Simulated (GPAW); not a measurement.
# Calculated records

```xyz
7
Lattice="3.686 0.000 0.000 -1.843 3.192 0.000 0.000 0.000 28.231" Properties=species:S:1:pos:R:3 subject="Work function of WGe2As4 monolayer at several levels" method="GPAW, PAW setups; slab in vacuum (and 2 further levels or steps)" program="GPAW 26.7.0" settings_of_one_run="mode pw, cutoff 400 eV, PBE, k mesh (9, 9), fermi-dirac smearing, smearing width 0.05 eV, nbands 200, dipole on, probe 6.8 Å, vac 9 Å" cost="10 runs, 80 min in all on 1 thread of Arm Neoverse V1, shared host (the runs of this entry)" notes="Work functions of a gapped slab move with the place of the Fermi level in the gap; over the runs without a planted fault the highest filled level on the mesh lies 4.66 (lcao) to 5.30 eV (vdW-DF2) under the upper vacuum level. The layer’s cell and atoms come from the relaxation; spin-orbit coupling and temperature are left out." work_function_upper_and_lower_face_fermi_level_placed_in_the_gap_by_the_smearing="4.602 and 4.620 eV" ionisation_energy_from_the_upper_face_highest_filled_level_on_the_mesh="4.90 eV" electron_affinity_from_the_upper_face_lowest_empty_kohn_sham_level_on_the_mesh="4.32 eV" dipole_along_the_normal="0.0029 e Å, near the numerical noise"
As    0.000    0.000    9.000
Ge    0.000    2.128   10.185
As    0.000    2.128   12.651
W     0.000    0.000   14.115
As    0.000    2.128   15.580
Ge    0.000    2.128   18.046
As    0.000    0.000   19.231
```

[Logs are printed without paths, hosts, clocks, repeated set-up lines and the standing remarks that a program may print on its own settings, such as how far it seeks lower states.]

[Hosts, paths, dates, database ids (printed as entryN), source tags and the programs' standing remarks are cut or masked in the printed files.]
